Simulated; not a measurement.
**Levels of theory for the phonons of BaCS3 (built on the sites of a database entry of BaCO3)**

Aim: how much do the phonons of BaCS3 (built on the sites of a database entry of BaCO3) hang on the functional and the potentials, and what does each cost?

Program: an electronic-structure code. Level of theory: DFT PBEsol, scalar-relativistic, plane waves, PAW, in the first sound run; inputs show where later runs differ. Results are calculated unless marked as measured.

The structure was built from a prototype and need not be the compound's stable phase.

**1. The starting structure**

The structure is trigonal, space group R3m (No. 160). The conventional cell has a = 5.684 Å, b = 5.684 Å, c = 9.515 Å, α = 90.00°, β = 90.00°, γ = 120.00°. Ba has 9 S at 2.91 to 3.02 Å and 3 C at 3.43 Å nearest. Nearest to C lie 3 S at 1.36 Å and 3 Ba at 3.43 Å. Nearest to S lie 1 C at 1.36 Å and 2 S at 2.36 Å and 3 Ba at 2.91 to 3.02 Å. Farther neighbours and most contacts between anions are not listed.

**2. Coarse relaxation**

A rough relaxation comes first, because large forces or stress need no tight tolerances yet.

File input.yaml:

```yaml
crystal:
  lattice:
    - [2.84188, 1.64076, 3.17174]
    - [-2.84188, 1.64076, 3.17174]
    - [0.0, -3.28152, 3.17174]
  atoms:
    - { symbol: Ba, position: [0.02737796, 0.02737796, 0.02737796] }
    - { symbol: C, position: [0.46735411, 0.46735411, 0.46735411] }
    - { symbol: S, position: [0.18721907, 0.60302492, 0.60302492] }
    - { symbol: S, position: [0.60302492, 0.18721907, 0.60302492] }
    - { symbol: S, position: [0.60302492, 0.60302492, 0.18721907] }
kpoints:
  mp_grid: { grid: [6, 6, 6] }
hamiltonian:
  xc: pbesol
scf:
  occupations: { method: gaussian, width: 0.1 }
output:
  forces: true
  stress: true
  eigenvalues: true
relax:
  adjacent_minimum: "off"
  f_tol: 0.05
  max_steps: 80
  cell: { stress_tol: 0.5 }
```

Command:

```
$ dft run input.yaml --threads 8 --pin off --max-ram 14336MiB --backend cpu --events-out ev --progress --plain --runs-dir out
```

Numbers of over 12 decimals in the logs are rounded to 6 here.

Output:

```text
The last accepted step is kept in <dir> (removed where the run ends without a failure and the disk answers)
Engine: dft, x86_64-unknown-linux-gnu
Pseudopotentials: kind: paw
Pseudopotential: Ba, paw, valence charge 10, recommended cutoff 420 eV (normal), Ba.paw
Pseudopotential: C, paw, valence charge 4, recommended cutoff 420 eV (normal), C.paw
[...]
cell:  # Å, volume = 110.6157 Å³
    - [3.239025, 1.870052, 3.043671]
    - [-3.239025, 1.870052, 3.043671]
    - [-5.307259207315679e-18, -3.740104, 3.043671]
  atoms:
    - { symbol: Ba, position: [0.105046, 0.105046, 0.105046] }
    - { symbol: C, position: [0.451578, 0.451578, 0.451578] }
    - { symbol: S, position: [0.138859, 0.596259, 0.596259] }
    - { symbol: S, position: [0.596259, 0.138859, 0.596259] }
    - { symbol: S, position: [0.596259, 0.596259, 0.138859] }
[key lines of the parts left out:]
SCF converged after 4 iterations
Free energy (F): -8767.744744 eV
Fermi energy:    7.101343 eV
P = ⅓ Tr σ = 0.0303 GPa (0.303 kbar)
```

Wall time 16 s (8 threads of Intel Xeon 6975P-C (Granite Rapids), shared host); peak memory 0.55 GiB.

Relaxation path:

```
step  energy less that of the first step (eV)  largest force component (eV/Å)  pressure (GPa)  volume (Å³)
   1                                   0.0000                         26.3025           77.98        88.74
   2                                  -7.8794                         11.5364           33.33       100.01
   3                                 -10.7277                          3.9808           10.80       109.41
   4                                 -11.2548                          1.1108            3.18       112.18
   5                                 -11.0500                          2.3439           -0.58       113.09
   6                                 -11.3187                          0.2642           -0.94       114.63
   7                                 -11.3265                          0.0771           -0.25       113.56
   8                                 -11.3283                          0.0767           -0.08       113.15
   9                                 -11.3395                          0.1596            0.65       110.23
  10                                 -11.3471                          0.2669            1.52       106.11
  11                                 -11.3629                          0.1248            0.67       108.28
  12                                 -11.3651                          0.0326            0.24       109.24
 13*                                 -11.3997                          0.0387            0.58       109.24
  14                                 -11.4006                          0.1207            0.15       110.15
  15                                 -11.3693                          0.5894           -1.28       113.58
  16                                 -11.4018                          0.0080            0.03       110.62
 17*                                 -11.4023                          0.0080            0.03       110.62
```

Relaxation steps marked * repeat the geometry before them on a plane-wave basis chosen anew for their cell, so energy and pressure can jump there. Relaxation steps 5, 15 were tried and not accepted.

Forces are held to the 6 operations that the run works with; a distortion that breaks them can't arise in this run.

```
     cell as run  before  after   change
           a (Å)   4.564  4.822   +5.7 %
           b (Å)   4.564  4.822   +5.7 %
           c (Å)   4.564  4.822   +5.7 %
           α (°)   77.03  84.40   +9.6 %
           β (°)   77.03  84.40   +9.6 %
           γ (°)   77.03  84.40   +9.6 %
volume (Å³/atom)   17.75  22.12  +24.7 %
```

The atoms that moved most (Å, as changes of fractional coordinates times the final cell):

```
atom      dx      dy      dz  length
 Ba1   0.000   0.000   0.709   0.709
  S3  -0.135  -0.078  -0.188   0.244
  S4   0.135  -0.078  -0.188   0.244
  S5   0.000   0.156  -0.188   0.244
  C2   0.000   0.000  -0.144   0.144
```

Final coordinates:

```xyz
5
Lattice="3.2390 1.8701 3.0437 -3.2390 1.8701 3.0437 0.0000 -3.7401 3.0437" Properties=species:S:1:pos:R:3 pbc="T T T"
Ba    0.0000    0.0000    0.9592
C     0.0000    0.0000    4.1234
S    -1.4815   -0.8554    4.0523
S     1.4815   -0.8554    4.0523
S     0.0000    1.7107    4.0523
```

This step gave:

- pressure: 0.03032 GPa
- volume per atom: 22.12 Å³
- gap on the k-mesh: 0.6953 eV
- direct gap on mesh: 0.6953 eV

In this step the volume went from 17.75 to 22.12 Å³/atom.

**3. Relaxation**

Harmonic phonons are second derivatives at a point where the forces vanish, and they are wanted at zero stress, so atoms and cell are relaxed first.

File input.yaml:

```yaml
crystal:
  lattice:
    - [3.2390246735, 1.8700517672, 3.0436708528]
    - [-3.2390246735, 1.8700517672, 3.0436708528]
    - [0.0, -3.7401035343, 3.0436708528]
  atoms:
    - { symbol: Ba, position: [0.1050462221, 0.1050462221, 0.1050462221] }
    - { symbol: C, position: [0.4515784229, 0.4515784229, 0.4515784229] }
    - { symbol: S, position: [0.1388592162, 0.5962585594, 0.5962585594] }
    - { symbol: S, position: [0.5962585594, 0.1388592162, 0.5962585594] }
    - { symbol: S, position: [0.5962585594, 0.5962585594, 0.1388592162] }
kpoints:
  mp_grid: { grid: [6, 6, 6] }
hamiltonian:
  xc: pbesol
scf:
  occupations: { method: gaussian, width: 0.02 }
output:
  forces: true
  stress: true
  eigenvalues: true
relax:
  adjacent_minimum: "off"
  f_tol: 0.005
  max_steps: 80
  cell: { stress_tol: 0.05 }
```

Output:

```text
[...]
Crystal: 5 atoms, lattice volume = 110.616 Å³
Basis set: ecut = 420 eV, 2153 PW (Γ), exchange–correlation on 72×72×72 points (8 copies of the dense FFT grid, shifted against one another)
Bands: 21, of which v1, the nominal top of the filled ones, is band 16 counted from 1 (15 counted from 0)
Symmetry: 6 space group operations
[...]
k-points: 32 of 216 (time reversal used)
[...]
cell:  # Å, volume = 110.7454 Å³
    - [3.239125, 1.870110, 3.047052]
    - [-3.239125, 1.870110, 3.047052]
    - [1.2861546533526373e-19, -3.740219, 3.047052]
  atoms:
    - { symbol: Ba, position: [0.105718, 0.105718, 0.105718] }
    - { symbol: C, position: [0.451364, 0.451364, 0.451364] }
    - { symbol: S, position: [0.138650, 0.596134, 0.596134] }
    - { symbol: S, position: [0.596134, 0.138650, 0.596134] }
    - { symbol: S, position: [0.596134, 0.596134, 0.138650] }
[key lines of the parts left out:]
SCF converged after 6 iterations
Free energy (F): -8767.744772 eV
Fermi energy:    7.083110 eV
P = ⅓ Tr σ = -0.0059 GPa (-0.059 kbar)
```

Elapsed: 6 s, on 8 threads; peak memory 0.57 GiB; 33 s of CPU time.

Step by step:

```
step  energy less that of the first step (eV)  largest force component (eV/Å)  pressure (GPa)  volume (Å³)
   1                                   0.0000                          0.0080            0.03       110.62
   2                                   0.0001                          0.0504            0.01       110.68
   3                                   0.0000                          0.0054            0.02       110.64
   4                                   0.0000                          0.0065            0.00       110.70
   5                                   0.0000                          0.0030           -0.01       110.75
  6*                                   0.0000                          0.0030           -0.01       110.75
```

Relaxation steps marked * repeat the geometry before them on a plane-wave basis chosen anew for their cell, so energy and pressure can jump there. Relaxation step 2 was tried and not accepted.

Forces are held to the 6 operations that the run works with; a distortion that breaks them can't arise in this run.

```
conventional cell, symmetrised  before  after  change
                         a (Å)   6.478  6.478  +0.0 %
                         b (Å)   6.478  6.478  +0.0 %
                         c (Å)   9.131  9.141  +0.1 %
              volume (Å³/atom)   22.12  22.15  +0.1 %
```

The relaxed structure:

```xyz
5
Lattice="3.2391 1.8701 3.0471 -3.2391 1.8701 3.0471 0.0000 -3.7402 3.0471" Properties=species:S:1:pos:R:3 pbc="T T T"
Ba    0.0000    0.0000    0.9664
C     0.0000    0.0000    4.1260
S    -1.4818   -0.8555    4.0554
S     1.4818   -0.8555    4.0554
S     0.0000    1.7111    4.0554
```

This step gave:

- pressure: -0.005906 GPa
- gap on the k-mesh: 0.6904 eV
- volume per atom: 22.15 Å³
- direct gap on mesh: 0.6904 eV

In this step the volume went from 22.12 to 22.15 Å³/atom.

**4. Tight relaxation, k-mesh 6×6×6**

Phonons need a cell at rest on their own settings, so the relaxation is repeated with tight tolerances on forces and stress, using the mesh and the filling of the phonon run that follows.

File input.yaml:

```yaml
crystal:
  lattice:
    - [3.2391248372, 1.8701095967, 3.0470521256]
    - [-3.2391248372, 1.8701095967, 3.0470521256]
    - [0.0, -3.7402191934, 3.0470521256]
  atoms:
    - { symbol: Ba, position: [0.1057175907, 0.1057175907, 0.1057175907] }
    - { symbol: C, position: [0.4513643164, 0.4513643164, 0.4513643164] }
    - { symbol: S, position: [0.1386502062, 0.5961344334, 0.5961344334] }
    - { symbol: S, position: [0.5961344334, 0.1386502062, 0.5961344334] }
    - { symbol: S, position: [0.5961344334, 0.5961344334, 0.1386502062] }
kpoints:
  mp_grid: { grid: [6, 6, 6] }
hamiltonian:
  xc: pbesol
scf:
  occupations: { method: fixed }
output:
  forces: true
  stress: true
  eigenvalues: true
relax:
  adjacent_minimum: "off"
  f_tol: 0.001
  max_steps: 60
  cell: { stress_tol: 0.01 }
```

Output:

```text
[...]
Crystal: 5 atoms, lattice volume = 110.745 Å³
Basis set: ecut = 420 eV, 2165 PW (Γ), exchange–correlation on 72×72×72 points (8 copies of the dense FFT grid, shifted against one another)
Bands: 21, of which v1, the nominal top of the filled ones, is band 16 counted from 1 (15 counted from 0)
Symmetry: 6 space group operations
[...]
k-points: 32 of 216 (time reversal used)
[...]
cell:  # Å, volume = 110.7451 Å³
    - [3.239100, 1.870095, 3.047089]
    - [-3.239100, 1.870095, 3.047089]
    - [0, -3.740191, 3.047089]
  atoms:
    - { symbol: Ba, position: [0.105716, 0.105716, 0.105716] }
    - { symbol: C, position: [0.451393, 0.451393, 0.451393] }
    - { symbol: S, position: [0.138654, 0.596120, 0.596120] }
    - { symbol: S, position: [0.596120, 0.138654, 0.596120] }
    - { symbol: S, position: [0.596120, 0.596120, 0.138654] }
[key lines of the parts left out:]
SCF converged after 10 iterations
Free energy (F): -8767.744773 eV
Fermi energy:    6.738060 eV
P = ⅓ Tr σ = -0.0006 GPa (-0.006 kbar)
```

It took 5.5 s on 8 threads; peak memory 0.55 GiB.

Little changed from the start: no atom moved by 0.005 Å and no cell edge by 0.1 %.

This step gave:

| Item | Value |
| --- | --- |
| pressure | -5.96e-4 GPa |
| gap on the k-mesh | 0.6910 eV |
| direct gap on mesh | 0.6910 eV |

The largest force component left is 0.69 meV/Å and the pressure is -0.001 GPa, within the tolerances set. The cell now holds 22.15 Å³/atom.

**5. A first phonon run**

The phonons are first tried on the mesh that the gap suggested.

File input.yaml:

```yaml
crystal:
  lattice:
    - [3.239100286, 1.8700954221, 3.0470893306]
    - [-3.239100286, 1.8700954221, 3.0470893306]
    - [0.0, -3.7401908441, 3.0470893306]
  atoms:
    - { symbol: Ba, position: [0.1057157299, 0.1057157299, 0.1057157299] }
    - { symbol: C, position: [0.4513926083, 0.4513926083, 0.4513926083] }
    - { symbol: S, position: [0.138653516, 0.5961195629, 0.5961195629] }
    - { symbol: S, position: [0.5961195629, 0.138653516, 0.5961195629] }
    - { symbol: S, position: [0.5961195629, 0.5961195629, 0.138653516] }
kpoints:
  mp_grid: { grid: [6, 6, 6] }
hamiltonian:
  xc: pbesol
scf:
  occupations: { method: fixed }
output:
  eigenvalues: true
phonons:
  method: dfpt
  dielectric: true
  rigid_motions: translations
```

Output:

```text
[...]
Crystal: 5 atoms, lattice volume = 110.745 Å³
Basis set: ecut = 420 eV, 2165 PW (Γ), exchange–correlation on 72×72×72 points (8 copies of the dense FFT grid, shifted against one another)
Bands: 21, of which v1, the nominal top of the filled ones, is band 16 counted from 1 (15 counted from 0)
Symmetry: 6 space group operations
k-points: 112 of 216 (irreducible under 1 space group operation, time reversal used)
[...]
ω (cm⁻¹)  modes    IR ((D/Å)²/amu)
[...]
optical modes at Γ + LO–TO along q̂ = [0.0000, 1.0000, 0.0000]:
      ω (cm⁻¹)  modes    IR ((D/Å)²/amu)
[...]
optical modes at Γ + LO–TO along q̂ = [0.0000, 0.0000, 1.0000]:
      ω (cm⁻¹)  modes    IR ((D/Å)²/amu)
[...]
300.90      2             0.4472
        491.47      1             0.4884
        527.62      1             0.8378
        906.23      2            45.6676
[key lines of the parts left out:]
SCF converged after 9 iterations
Free energy (F): -8767.744773 eV
Fermi energy:    6.738060 eV
```

Elapsed: 38 s, on 8 threads; peak memory 1.5 GiB; 3.5 min of CPU time.

Numbers from this step:

| Property | Result |
| --- | --- |
| sum-rule residual before enforcement | 5.30e-5 eV/Å² |
| miss of the charge sum rule | 0.002554 e |
| estimated error of the dielectric tensor | 0.02420 |
| estimated error of the Born charges | 0.01626 e |
| point group | 3m |
| highest optical mode at the zone centre (no LO-TO term) | 906.2 cm⁻¹ |
| lowest optical zone-centre mode | 54.47 cm⁻¹ |
| mean high-frequency dielectric constant | 6.188 |
| largest Born charge (third of the trace) | 2.927 e |
| mean static dielectric constant | 16.09 |
| top of the zone-centre spectrum with the field | 940.6 cm⁻¹ |

The highest optical mode at Γ without the field comes at 906.2 cm⁻¹, but the log warns of the mesh: “the force constants stand on the 6×6×6 k-mesh, whose period is 12.65 times the interband length at k = (-0.5000, -0.5000, -0.5000), direct gap 0.691 eV, under 14: take them and everything formed from them as unconverged”.

**6. Tight relaxation, k-mesh 8×8×8**

The k mesh is raised to 8×8×8 since a zone-centre run on the first mesh warned that it was too coarse for the force constants, and the cell is relaxed again on it.

input.yaml, as its differences from that of step 5:

```diff
@@ -12,3 +12,3 @@
 kpoints:
-  mp_grid: { grid: [6, 6, 6] }
+  mp_grid: { grid: [8, 8, 8] }
 hamiltonian:
@@ -18,6 +18,9 @@
 output:
+  forces: true
+  stress: true
   eigenvalues: true
-phonons:
-  method: dfpt
-  dielectric: true
-  rigid_motions: translations
+relax:
+  adjacent_minimum: "off"
+  f_tol: 0.001
+  max_steps: 60
+  cell: { stress_tol: 0.01 }
```

Output:

```text
[...]
Crystal: 5 atoms, lattice volume = 110.745 Å³
Basis set: ecut = 420 eV, 2165 PW (Γ), exchange–correlation on 72×72×72 points (8 copies of the dense FFT grid, shifted against one another)
Bands: 21, of which v1, the nominal top of the filled ones, is band 16 counted from 1 (15 counted from 0)
Symmetry: 6 space group operations
[...]
k-points: 65 of 512 (time reversal used)
[...]
cell:  # Å, volume = 110.7451 Å³
    - [3.239100, 1.870095, 3.047089]
    - [-3.239100, 1.870095, 3.047089]
    - [0.0, -3.740191, 3.047089]
  atoms:
    - { symbol: Ba, position: [0.105738, 0.105738, 0.105738] }
    - { symbol: C, position: [0.451380, 0.451380, 0.451380] }
    - { symbol: S, position: [0.138650, 0.596117, 0.596117] }
    - { symbol: S, position: [0.596117, 0.138650, 0.596117] }
    - { symbol: S, position: [0.596117, 0.596117, 0.138650] }
[key lines of the parts left out:]
SCF converged after 10 iterations
Free energy (F): -8767.744937 eV
Fermi energy:    6.737913 eV
P = ⅓ Tr σ = -0.0019 GPa (-0.019 kbar)
```

Elapsed: 11 s, on 8 threads; peak memory 0.59 GiB.

Little changed from the start: no atom moved by 0.005 Å and no cell edge by 0.1 %.

Numbers from this step:

```
pressure           : -0.001936 GPa
gap on the k-mesh  : 0.6908 eV
direct gap on mesh : 0.6908 eV
```

The largest force component left is 0.77 meV/Å and the pressure is -0.002 GPa, within the tolerances set. The cell now holds 22.15 Å³/atom.

(Continued in part 2 of 4.)

[Logs are printed without paths, hosts, clocks, repeated set-up lines and the standing remarks that a program may print on its own settings, such as how far it seeks lower states.]

[Hosts, paths, dates, database ids (printed as entryN), source tags and the programs' standing remarks are cut or masked in the printed files.]
